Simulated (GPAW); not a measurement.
# C chain with an Al atom on top of one atom: current against bias, fitted and tested on a withheld row

System: C chain with an Al atom on top of one atom, 13 C and 1 Al in the cell. Cell as run: a = 9.000, b = 9.000, c = 16.640 Å, angles 90.0, 90.0, 90.0°, 14 atoms. From the study “Ballistic transport through a C chain with an Al atom on top of one atom, cheap and dear”.

Method: GPAW LCAO, PAW setups; Landauer transmission from Green's functions with principal layers (ASE), zero bias; GPAW LCAO, PAW setups; Landauer transmission from Green's functions with principal layers (ASE), zero bias (GPAW 26.7.0). Settings shared by all rows: DZP basis, PBE, grid spacing 0.2 Å, smearing width 0.1 eV, energies (-2, 2, 0.05) eV, broadening 0.0001 eV, 1×1×5 SCF mesh, 22 k-points along the leads, period 5.12 Å, temperature 300 K. The geometry was built from estimated bond lengths and not relaxed, so the numbers describe this model structure. The run had no spin polarisation, so a magnetic state, which chains and small molecules with open shells often have, wasn't tested. The currents use the zero-bias T(E) throughout, which holds only while the bias is small against the distance to the nearest feature.

Current through one cell, from the zero-bias transmission. not self-consistent under bias; the bias window is split evenly.

The table, with one value held back:

| bias (V) | current (μA) |
| --- | --- |
| 0.1 | 15.4 |
| 0.2 | 30.8 |
| 0.5 | 76.6 |
| 1 | 153.1 |
| 1.5 | ? |
| 2 | 307.5 |

**Question.** Choose a law, fit it, and give the withheld current (bias = 1.5 V).

**Law.** With a transmission fixed at zero bias and a window split evenly, the current is odd in the bias: the first term is the conductance and the next ones follow the change of the transmission across the window. In symbols, I = c1 V + c3 V³ + c5 V⁵, with current in μA.

**Fit.** Least squares on 5 rows gives c1 = 153.473, c3 = -0.53372 and c5 = 0.15078.

| bias (V) | computed | fit | computed − fit |
| --- | --- | --- | --- |
| 0.1 | 15.4 | 15.35 | 0.05 |
| 0.2 | 30.8 | 30.69 | 0.11 |
| 0.5 | 76.6 | 76.67 | -0.07 |
| 1 | 153.1 | 153.09 | 0.01 |
| 2 | 307.5 | 307.50 | 0.00 |

In this fit the linear term is a conductance of 1.98 G₀ (G₀ = 77.48 μS).

**Prediction.** At bias = 1.5 V the law predicts 229.55 μA. The computed value is 230.3 μA, 0.75 above the prediction (0.3 % of it). The row lies between fitted rows, so this is an interpolation. The miss is 12 times the rms residual of the fit, 0.06.

The run (GPAW, transmission, PBE, LCAO, AlC13, 14 atoms, k-mesh 1×1×5, basis dzp, transverse mesh 1×1) took 21 s on 1 thread of Arm Neoverse V2, shared host.

[Hosts, paths, dates, database ids (printed as entryN), source tags and the programs' standing remarks are cut or masked in the printed files.]
